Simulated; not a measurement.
Entries from a set of simulations; values are calculated unless marked as measured.

```cif
data_mg2cds3
_symmetry_space_group_name_H-M 'I-4m2'
_symmetry_Int_Tables_number 119
_cell_length_a 4.0480
_cell_length_b 4.0480
_cell_length_c 17.0211
_cell_angle_alpha 90.000
_cell_angle_beta 90.000
_cell_angle_gamma 90.000
_cell_volume 278.91
loop_
_atom_site_label
_atom_site_type_symbol
_atom_site_symmetry_multiplicity
_atom_site_Wyckoff_symbol
_atom_site_fract_x
_atom_site_fract_y
_atom_site_fract_z
_atom_site_occupancy
Cd1 Cd 2 a 0.00000 0.00000 0.00000 1
Mg1 Mg 4 e 0.50000 0.50000 0.16859 1
S1 S 4 f 0.00000 0.50000 0.08792 1
S2 S 2 d 0.50000 0.00000 0.25000 1
_calc_subject '(CdS)1(MgS)2 [001] superlattice, started as zinc blende: the cell at rest'
_calc_method 'DFT PBEsol, scalar-relativistic, plane waves, PAW'
_calc_program 'unnamed code'
_calc_settings_of_one_run 'cutoff 420 eV, 8×8×8 k-mesh, fixed occupations'
_calc_cost '4 runs, 62 s in all on 4 threads of Arm Neoverse V1, shared host (the runs of this entry)'
_calc_notes 'The structure was built from a prototype and need not be the compound’s stable phase. The starting cell was built on a prototype and not taken from a measurement, so the phase need not exist.'
_calc_space_group_after_relaxation_within_0p01_a 'I-4m2'
_calc_lattice_constant_a '4.048 Å'
_calc_lattice_constant_b '4.048 Å'
_calc_lattice_constant_c '17.021 Å'
_calc_volume_per_atom '23.2 Å³'
_calc_gap_on_the_k_mesh '2.36 eV'
```

[Logs are printed without paths, hosts, clocks, repeated set-up lines and the standing remarks that a program may print on its own settings, such as how far it seeks lower states.]

[Hosts, paths, dates, database ids (printed as entryN), source tags and the programs' standing remarks are cut or masked in the printed files.]
